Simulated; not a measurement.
# Scatterers in a linear Pb chain

Wanted: T(E), conductance and thermopower of the chain with each of a few defects.

Main program and level: unnamed code; DFT PBE, plane waves, PAW; relaxation of a chain's period, in the first sound run; inputs show where later runs differ.

## 1. The starting structure

The cell holds 1 atom: 1 Pb. Its edges and angles: a = 7.500 Å, b = 7.500 Å, c = 2.716 Å, α = 90.0°, β = 90.0°, γ = 90.0°. Vacuum lies along a and b. The structure's axis is c.

## 2. Relaxation of atoms and period

Band widths follow the bond lengths, so the chain is relaxed first. The atoms and the third cell vector are free; the box across stays fixed as vacuum. Moments are seeded so that a magnetic state can form if it lies lower. A Fermi-Dirac smearing is set since the result may be a metal. The pressure printed is a third of the stress's trace over the whole box, vacuum included; only the stress along the axis is relaxed.

input.yaml

```yaml
crystal:
  lattice:
    - [7.5, 0.0, 0.0]
    - [0.0, 7.5, 0.0]
    - [0.0, 0.0, 2.7156]
  atoms:
    - { symbol: Pb, position: [0.5, 0.5, 0.0], spin: 0.5 }
magnetization:
  spin_polarized: true
kpoints:
  mp_grid: { grid: [1, 1, 30] }
scf:
  occupations: { method: fermi_dirac, width: 0.05 }
hamiltonian:
  xc: pbe
relax:
  cell: { fix: [a, b, alpha, beta, gamma] }
  max_steps: 60
```

Launch:

```bash
$ dft run input.yaml --threads 4 --pin off --max-ram 8192MiB --backend cpu --events-out ev --progress --plain --runs-dir out
```

Numbers of over 12 decimals in the logs are rounded to 6 here.

Output:

```text
Engine: dft, x86_64-unknown-linux-gnu
Pseudopotentials: kind: paw
Pseudopotential: Pb, paw, valence charge 14, recommended cutoff 420 eV (normal), Pb.paw
Functional definition: PBE
  parameter kappa = 0.804
  parameter beta = 0.066725
  exchange = pbe_x(kappa = kappa, mu = beta*pi^2/3)
  correlation = pbe_c(beta = beta)
Crystal: 1 atoms, lattice volume = 152.752 Å³
Basis set: ecut = 420 eV, 3033 PW (Γ), exchange–correlation on 108×108×40 points (8 copies of the dense FFT grid, shifted against one another)
Bands: 12, of which v1, the nominal top of the filled ones, is band 7 counted from 1 (6 counted from 0)
Symmetry: 16 space group operations
Space group: P4/mmm (ITA 123), of the structure as read, at distance tolerance 5.3e-5 Å
Magnetic group: BNS 123.339 (UNI 999), of the structure as read, at distance tolerance 5.3e-5 Å
k-points: 16 of 30
Non-local potential: Pb, projectors of the file, l = 0: 2, l = 1: 2, l = 2: 2, l = 3: 2
PAW form: soft (Blöchl's): semilocal exchange-correlation on the pseudo side does not see the compensation charge
PAW one-centre angular grid: Pb, 590 points (default); XC on 64 Gauss nodes
Initial density: superposition of atomic densities (neutral atoms: chi_scale 0, normalization atom)
Starting moments: Σ|m| = 0.5 μB on 1 of 1 site
Initial wavefunctions: pseudopotential atomic-orbital guess
Functional: x = pbe(κ = 0.804, μ = 0.219515), c = pbe(β = 0.066725)
iter 1 solved again at ethr=9.64e-4 eV; its pass at ethr=3.10e-3 eV (dr2=1.35e-1 eV) is discarded
SCF iter   1: F=—  HF=-11905.022316 eV  |F-HF|=—  |Δ(HF+E_count)|=         —  Δρ=9.67e-3 (↑9.67e-3 ↓8.80e-3)  dr2=1.36e-1  dr2_m=1.03e-1  M=0.059 μB ∫|m|=0.059 μB  β_m=0.30  ethr=9.64e-4  ⟨swp⟩=1.2  Hψ=3400  notcnv=0
preconditioner: auto → none  [insulator: Δε(μ)=0.178 eV  Ē_g=7.135 eV  σ=0.050 eV  W_gap=0.51  n_scr=12 (ndim 8)  ℏωp=5.0 eV  f_vac=0.596  D(μ)=0.93/eV (n_scr^D=4)  ε∞_Penn≈1.5]
SCF iter   2: F=—  HF=-11905.000940 eV  |F-HF|=—  |Δ(HF+E_count)|=   2.14e-2  Δρ=6.67e-3 (↑6.67e-3 ↓6.22e-3)  dr2=4.97e-2  dr2_m=5.17e-2  M=0.048 μB ∫|m|=0.048 μB  β_m=0.30  ethr=9.64e-4  ⟨swp⟩=2.2  Hψ=472  notcnv=0
SCF iter   3: F=—  HF=-11904.990063 eV  |F-HF|=—  |Δ(HF+E_count)|=   1.09e-2  Δρ=4.46e-3 (↑4.20e-3 ↓4.46e-3)  dr2=8.03e-4  dr2_m=2.60e-2  M=0.040 μB ∫|m|=0.040 μB  β_m=0.30  ethr=3.55e-4  ⟨swp⟩=3.2  Hψ=786  notcnv=0
SCF iter   4: F=—  HF=-11904.993685 eV  |F-HF|=—  |Δ(HF+E_count)|=   3.62e-3  Δρ=3.12e-3 (↑3.00e-3 ↓3.12e-3)  dr2=1.67e-4  dr2_m=1.30e-2  M=0.033 μB ∫|m|=0.033 μB  β_m=0.30  ethr=5.73e-6  ⟨swp⟩=1.6  Hψ=449  notcnv=0
SCF iter   5: F=—  HF=-11904.995574 eV  |F-HF|=—  |Δ(HF+E_count)|=   1.89e-3  Δρ=2.18e-3 (↑2.15e-3 ↓2.18e-3)  dr2=1.58e-6  dr2_m=6.56e-3  M=0.027 μB ∫|m|=0.027 μB  β_m=0.30  ethr=1.20e-6  ⟨swp⟩=2.2  Hψ=556  notcnv=0
SCF iter   6: F=—  HF=-11904.996504 eV  |F-HF|=—  |Δ(HF+E_count)|=   9.30e-4  Δρ=1.54e-3 (↑1.54e-3 ↓1.54e-3)  dr2=5.85e-8  dr2_m=3.31e-3  M=0.022 μB ∫|m|=0.023 μB  β_m=0.30  ethr=1.13e-8  ⟨swp⟩=2.6  Hψ=653  notcnv=0
SCF iter   7: F=—  HF=-11904.996996 eV  |F-HF|=—  |Δ(HF+E_count)|=   4.92e-4  Δρ=1.09e-3 (↑1.09e-3 ↓1.09e-3)  dr2=2.23e-8  dr2_m=1.67e-3  M=0.019 μB ∫|m|=0.019 μB  β_m=0.30  ethr=4.18e-10  ⟨swp⟩=3.7  Hψ=838  notcnv=0
Mixer restart at iter 7: flushing history
spin-set hold released at iteration 7 (site moments contracting): the magnetisation degrees of freedom join the quasi-Newton model from the next iteration; the mixer history was flushed
SCF iter   8: F=—  HF=-11904.997259 eV  |F-HF|=—  |Δ(HF+E_count)|=   2.63e-4  Δρ=7.78e-4 (↑7.78e-4 ↓7.78e-4)  dr2=1.18e-8  dr2_m=8.47e-4  M=0.015 μB ∫|m|=0.015 μB  β_m=0.65  ethr=1.59e-10  ⟨swp⟩=3.2  Hψ=728  notcnv=0
SCF iter   9: F=—  HF=-11904.997586 eV  |F-HF|=—  |Δ(HF+E_count)|=   3.27e-4  Δρ=4.04e-5 (↑4.04e-5 ↓4.04e-5)  dr2=2.05e-10  dr2_m=2.28e-6  M=0.005 μB ∫|m|=0.005 μB  β_m=0.82  ethr=8.45e-11  ⟨swp⟩=3.9  Hψ=916  notcnv=0
SCF iter  10: F=—  HF=-11904.997594 eV  |F-HF|=—  |Δ(HF+E_count)|=   7.80e-6  Δρ=2.15e-5 (↑2.15e-5 ↓2.15e-5)  dr2=5.45e-11  dr2_m=6.46e-7  M=0.003 μB ∫|m|=0.003 μB  β_m=0.91  ethr=1.47e-12  ⟨swp⟩=5.3  Hψ=1271  notcnv=0
SCF iter  11: F=—  HF=-11904.997598 eV  |F-HF|=—  |Δ(HF+E_count)|=   4.35e-6  Δρ=7.81e-7 (↑7.81e-7 ↓6.08e-7)  dr2=5.08e-10  dr2_m=5.77e-10  M=0.000 μB ∫|m|=0.000 μB  β_m=0.96  ethr=1.00e-12  ⟨swp⟩=5.3  Hψ=1286  notcnv=0
SCF iter  12: F=-11904.997598 eV  HF=-11904.997598 eV  |F-HF|=5.33e-10  |Δ(HF+E_count)|=   2.51e-9  Δρ=3.34e-7 (↑2.81e-7 ↓3.34e-7)  dr2=6.00e-10  dr2_m=1.10e-11  M=0.000 μB ∫|m|=0.000 μB  ethr=1.00e-12  ⟨swp⟩=3.4  Hψ=980  notcnv=0
WARN: the starting moments were not kept: the SCF closed with an absolute magnetisation of 7.9e-6 μB, where they sum to 0.5 μB in size (1 site). That is at most 0.1 of that sum. Measured as dr2_m measures the in/out step, that magnetisation stands 3.7e-12 eV from none, at or under the dr2_threshold of 1.0e-7 eV: it is no larger than a step whose dr2_m would equal this threshold. The system may hold no moment; this SC [...]
SCF 1 converged in 12 iterations: F = -11904.997598 eV  dr2 = 6.00e-10
  greatest PAW one-centre occupation: 0.979 electrons in one spin orbital (limit 2), on the Pb atom at site 0 (counted from 0), in its partial waves of l = 2
relax step   1: F+E_penalty+E_count = -11904.99759809 eV  Δ(F+E_penalty+E_count) = +0.000e0 eV  max|allowed force component| = 0.000e0 eV/Å  Δτ_max = 0.0000 Å  P = +1.337 GPa  Ω = 152.752 Å³  fix = [a, b, alpha, beta, gamma]  reactions: a +0.290, b +0.290 GPa  (12 SCF iters, dr2 threshold 1.00e-7 eV, accepted)
Crystal: 1 atoms, lattice volume = 160.199 Å³
Basis set: ecut = 420 eV, 3145 PW (Γ), exchange–correlation on 108×108×40 points (8 copies of the dense FFT grid, shifted against one another)
Initial density: handed on by an earlier stage of this run
Starting moments: Σ|m| = 0.5 μB on 1 of 1 site; this step starts from the density that it was given
Initial wavefunctions: those handed on with the density
iter 1 solved again at ethr=1.75e-5 eV; its pass at ethr=3.10e-3 eV (dr2=2.45e-3 eV) is discarded
SCF iter   1: F=—  HF=-11905.079592 eV  |F-HF|=—  |Δ(HF+E_count)|=         —  Δρ=6.10e-4 (↑6.10e-4 ↓5.77e-4)  dr2=2.60e-3  dr2_m=1.39e-4  M=-0.008 μB ∫|m|=0.008 μB  β_m=0.30  ethr=1.75e-5  ⟨swp⟩=1.8  Hψ=3478  notcnv=0
preconditioner: auto → none  [insulator: Δε(μ)=0.215 eV  Ē_g=17.741 eV  σ=0.050 eV  W_gap=0.67  n_scr=12 (ndim 8)  ℏωp=11.0 eV  f_vac=0.623  D(μ)=1.34/eV (n_scr^D=8)  ε∞_Penn≈1.4]
[...]
iter 5 did not close the SCF: its close was put off for a magnetic moment that had not settled (scf_convergence_deferred on its scf_iter line)
SCF iter   5: F=-11905.084600 eV  HF=-11905.084600 eV  |F-HF|=4.91e-8  |Δ(HF+E_count)|=   1.58e-7  Δρ=4.30e-6 (↑3.71e-6 ↓4.30e-6)  dr2=9.86e-8  dr2_m=7.11e-9  M=-0.000 μB ∫|m|=0.000 μB  β_m=0.79  ethr=7.14e-10  ⟨swp⟩=4.4  Hψ=1211  notcnv=0
iter 6 did not close the SCF: its close was put off for a magnetic moment that had not settled (scf_convergence_deferred on its scf_iter line)
SCF iter   6: F=-11905.084600 eV  HF=-11905.084600 eV  |F-HF|=4.17e-9  |Δ(HF+E_count)|=   1.90e-9  Δρ=1.64e-6 (↑1.17e-6 ↓1.64e-6)  dr2=4.90e-9  dr2_m=2.41e-9  M=-0.000 μB ∫|m|=0.000 μB  β_m=0.89  ethr=7.04e-10  ⟨swp⟩=2.1  Hψ=1294  notcnv=0
iter 7 did not close the SCF: its close was put off for a magnetic moment that had not settled (scf_convergence_deferred on its scf_iter line)
SCF iter   7: F=-11905.084600 eV  HF=-11905.084600 eV  |F-HF|=7.89e-10  |Δ(HF+E_count)|=   1.09e-8  Δρ=5.19e-7 (↑5.19e-7 ↓5.10e-7)  dr2=1.34e-10  dr2_m=3.64e-10  M=-0.000 μB ∫|m|=0.000 μB  β_m=0.95  ethr=3.50e-11  ⟨swp⟩=1.8  Hψ=1140  notcnv=0
SCF iter   8: F=-11905.084600 eV  HF=-11905.084600 eV  |F-HF|=1.46e-11  |Δ(HF+E_count)|=   1.84e-9  Δρ=7.23e-8 (↑6.07e-8 ↓7.23e-8)  dr2=2.39e-12  dr2_m=6.07e-12  M=-0.000 μB ∫|m|=0.000 μB  ethr=1.00e-12  ⟨swp⟩=1.0  Hψ=1170  notcnv=0
the starting moments were not kept: the SCF closed with an absolute magnetisation of 9.3e-6 μB, where they sum to 0.5 μB in size (1 site). That is at most 0.1 of that sum. Measured as dr2_m measures the in/out step, that magnetisation stands 8.4e-12 eV from none, at or under the dr2_threshold of 1.0e-7 eV: it is no larger than a step whose dr2_m would equal this threshold.
SCF 3 converged in 8 iterations: F = -11905.084600 eV  dr2 = 2.39e-12
relax step   3: F+E_penalty+E_count = -11905.08460008 eV  Δ(F+E_penalty+E_count) = -5.375e-3 eV  max|allowed force component| = 0.000e0 eV/Å  Δτ_max = 0.0000 Å  P = +0.311 GPa  Ω = 161.922 Å³  energy of the carried Pulay correction = -2.682e-4 eV  fix = [a, b, alpha, beta, gamma]  reactions: a +0.283, b +0.283 GPa  (8 SCF iters, dr2 threshold 1.00e-7 eV, accepted)
[...]
relax step   4: F+E_penalty+E_count = -11905.08720929 eV  Δ(F+E_penalty+E_count) = -2.609e-3 eV  max|allowed force component| = 0.000e0 eV/Å  Δτ_max = 0.0000 Å  P = +0.186 GPa  Ω = 164.197 Å³  energy of the carried Pulay correction = -3.313e-4 eV  fix = [a, b, alpha, beta, gamma]  reactions: a +0.277, b +0.277 GPa  (8 SCF iters, dr2 threshold 1.00e-7 eV, accepted)
Initial wavefunctions: pseudopotential atomic-orbital guess (no wavefunctions were taken with the density)
iter 1 solved again at ethr=4.55e-7 eV; its pass at ethr=3.10e-3 eV (dr2=6.36e-5 eV) is discarded
SCF iter   1: F=—  HF=-11905.087484 eV  |F-HF|=—  |Δ(HF+E_count)|=         —  Δρ=2.06e-5 (↑2.06e-5 ↓2.06e-5)  dr2=5.03e-7  dr2_m=1.78e-12  M=-0.000 μB ∫|m|=0.000 μB  β_m=0.30  ethr=4.55e-7  ⟨swp⟩=3.1  Hψ=3816  notcnv=0
preconditioner: auto → none  [insulator: Δε(μ)=0.245 eV  Ē_g=17.510 eV  σ=0.050 eV  W_gap=0.78  n_scr=12 (ndim 8)  ℏωp=10.8 eV  f_vac=0.620  D(μ)=1.39/eV (n_scr^D=8)  ε∞_Penn≈1.4]
SCF iter   2: F=—  HF=-11905.087483 eV  |F-HF|=—  |Δ(HF+E_count)|=   1.50e-6  Δρ=1.38e-5 (↑1.38e-5 ↓1.38e-5)  dr2=1.95e-7  dr2_m=1.23e-12  M=-0.000 μB ∫|m|=0.000 μB  β_m=0.53  ethr=3.59e-9  ⟨swp⟩=2.6  Hψ=627  notcnv=0
SCF iter   3: F=—  HF=-11905.087487 eV  |F-HF|=—  |Δ(HF+E_count)|=   4.42e-6  Δρ=2.44e-6 (↑2.44e-6 ↓2.44e-6)  dr2=5.75e-9  dr2_m=3.24e-13  M=-0.000 μB ∫|m|=0.000 μB  β_m=0.57  ethr=1.40e-9  ⟨swp⟩=3.0  Hψ=622  notcnv=0
SCF iter   4: F=—  HF=-11905.087488 eV  |F-HF|=—  |Δ(HF+E_count)|=   8.77e-7  Δρ=2.98e-7 (↑2.93e-7 ↓2.98e-7)  dr2=1.69e-10  dr2_m=1.17e-13  M=-0.000 μB ∫|m|=0.000 μB  β_m=0.63  ethr=4.11e-11  ⟨swp⟩=3.0  Hψ=674  notcnv=0
SCF iter   5: F=—  HF=-11905.087495 eV  |F-HF|=—  |Δ(HF+E_count)|=   7.25e-6  Δρ=6.23e-8 (↑6.09e-8 ↓6.23e-8)  dr2=1.75e-11  dr2_m=4.46e-14  M=-0.000 μB ∫|m|=0.000 μB  β_m=0.66  ethr=1.21e-12  ⟨swp⟩=3.8  Hψ=740  notcnv=0
SCF iter   6: F=-11905.087495 eV  HF=-11905.087495 eV  |F-HF|=5.28e-11  |Δ(HF+E_count)|=  5.26e-10  Δρ=1.71e-8 (↑1.66e-8 ↓1.71e-8)  dr2=1.53e-12  dr2_m=1.85e-14  M=-0.000 μB ∫|m|=0.000 μB  ethr=1.00e-12  ⟨swp⟩=5.3  Hψ=1299  notcnv=0
the starting moments were not kept: the SCF closed with an absolute magnetisation of 5.7e-7 μB, where they sum to 0.5 μB in size (1 site). That is at most 0.1 of that sum. Measured as dr2_m measures the in/out step, that magnetisation stands 1.9e-14 eV from none, at or under the dr2_threshold of 1.0e-11 eV: it is no larger than a step whose dr2_m would equal this threshold.
SCF 5 converged in 6 iterations: F = -11905.087495 eV  dr2 = 1.53e-12
relax step   5: F+E_penalty+E_count = -11905.08749513 eV  Δ(F+E_penalty+E_count) = -2.858e-4 eV  max|allowed force component| = 0.000e0 eV/Å  Δτ_max = 0.0000 Å  P = +0.186 GPa  Ω = 164.197 Å³  fix = [a, b, alpha, beta, gamma]  reactions: a +0.277, b +0.277 GPa  stress off target by 2.90e-3 GPa on what of the cell is left free  SCF on the basis re-selected at this cell (its energy is not comparable with the rows above)  (6 SCF iters)
basis re-selected at this cell: Δ(F+E_penalty+E_count) = -2.858e-4 eV, ΔP = +0.000 GPa vs the last step (what re-selecting the basis moved, of the pressure what is left beyond the Pulay correction that the steps carried, after the strain that the cell walked since its last selection, with what the two solves' SCF thresholds leave and, on support functions, any second-order correction that the steps lacked; it is no measure of the basis error at this ecutwfc). This SCF's stress stands 2.90e-3 GPa from its target on what of the cell is left free (relax.cell.stress_tol is 5.00e-2 GPa) and its largest allowed force component is 0.00e0 eV/Å (relax.f_tol is 1.00e-2 eV/Å): [rest of the remark cut]
SCF converged after 6 iterations
Magnetization: -0.0000 μB (7.0000 up, 7.0000 down)
Absolute magnetization: 0.0000 μB (∫|ρ↑−ρ↓|, with the PAW one-centre terms)
Spin contamination: 0.0000 ħ² per cell (⟨S²⟩ above its minimum at these occupations)
Per-site moments (μB) at R_I (Å): [(-1.6750658160793697e-7, 1.204115)]
Free energy (F): -11905.087495 eV
Harris-Foulkes:  -11905.087495 eV  (|F-HF|=5.28e-11)
Internal energy: -11905.075672 eV  (E = F + TS)
E sigma→0 (E₀):  -11905.081584 eV
Entropy (-TS):   -0.011823 eV (-11.823 meV/atom)
Fermi energy:    -1.293028 eV
--- Per-component energies (eV) ---
  E_band       = -203.963844
  E_kinetic    = 288.437205
  E_local      = -2525.919894  (includes V_loc(G=0)·N_el)
  E_nonlocal   = 349.482322
  E_hartree    = 1074.962930
  E_xc         = -219.146753
  E_vxc        = -130.238161  (∫ρ·V_xc dr)
  E_paw        = -10406.067035  (= ΣΔE_a)
  E_vpaw       = -335.651219  (= ΣTr[D̂ρ^β])
  E_aug_tail   = 0.000048  (compensation charges beyond the density's cutoff)
  E_ewald      = -466.824495
  E_smearing   = -0.011823  (= −TS)
  E_closure    = -0.000000  (closes the sum)
  Σ components = -11905.087495   (vs F -11905.087495, Δ=0.00e0)
--- Forces (eV/Å), atoms counted from 1 ---
  atom   1  Pb    -0.00000000    -0.00000000     0.00000000
  max |Σ_I F_I| component: 6.31e-30 eV/Å
--- Stress (GPa, compression-positive) ---
        0.277297       0.000000       0.000000
        0.000000       0.277297      -0.000000
        0.000000      -0.000000       0.002904
  P = ⅓ Tr σ = 0.1858 GPa (1.858 kbar)
--- Relaxed structure (4 steps of the walk, 4 accepted, 1 SCFs on fresh bases) ---
  F+E_penalty+E_count = -11905.08749513 eV   max|allowed force component| = 0.000e0 eV/Å   (the final SCF, on the basis selected at the relaxed cell)
  cell:  # Å, volume = 164.1975 Å³
    - [7.5, 0, 0]
    - [0, 7.5, 0]
    - [0, 0, 2.919066]
  atoms:
    - { symbol: Pb, position: [0.5, 0.5, 0.0] }
```

Wall time 6.5 s (4 threads of Intel Xeon Platinum 8375C at 2.90GHz (Ice Lake), shared host); peak memory 0.49 GiB; 19 s of CPU time.

Step by step:

| step | energy less that of the first step (eV) | largest force component (eV/Å) | pressure (GPa) | volume (Å³) |
| --- | --- | --- | --- | --- |
| 1 | 0.0000 | 0.0000 | 1.34 | 152.75 |
| 2 | -0.0816 | 0.0000 | 0.41 | 160.20 |
| 3 | -0.0870 | 0.0000 | 0.31 | 161.92 |
| 4 | -0.0896 | 0.0000 | 0.19 | 164.20 |
| 5* | -0.0899 | 0.0000 | 0.19 | 164.20 |

Relaxation steps marked * repeat the geometry before them on a plane-wave basis chosen anew for their cell, so energy and pressure can jump there.

| cell as run | before | after | change |
| --- | --- | --- | --- |
| c (Å) | 2.716 | 2.919 | +7.5 % |

Final coordinates:

```xyz
1
Lattice="7.5000 0.0000 0.0000 0.0000 7.5000 0.0000 0.0000 0.0000 2.9191" Properties=species:S:1:pos:R:3
Pb    3.7500    3.7500    0.0000
```

Numbers from this step:

```yaml
energy_at_zero_smearing: -11905.0816 eV
cell_length_along_the_wire: 2.919 Å
```

The cell's length comes to 2.919 Å with no moment.

(Part 1 of 4 ends here.)

[Logs are printed without paths, hosts, clocks, repeated set-up lines and the standing remarks that a program may print on its own settings, such as how far it seeks lower states.]

[Hosts, paths, dates, database ids (printed as entryN), source tags and the programs' standing remarks are cut or masked in the printed files.]
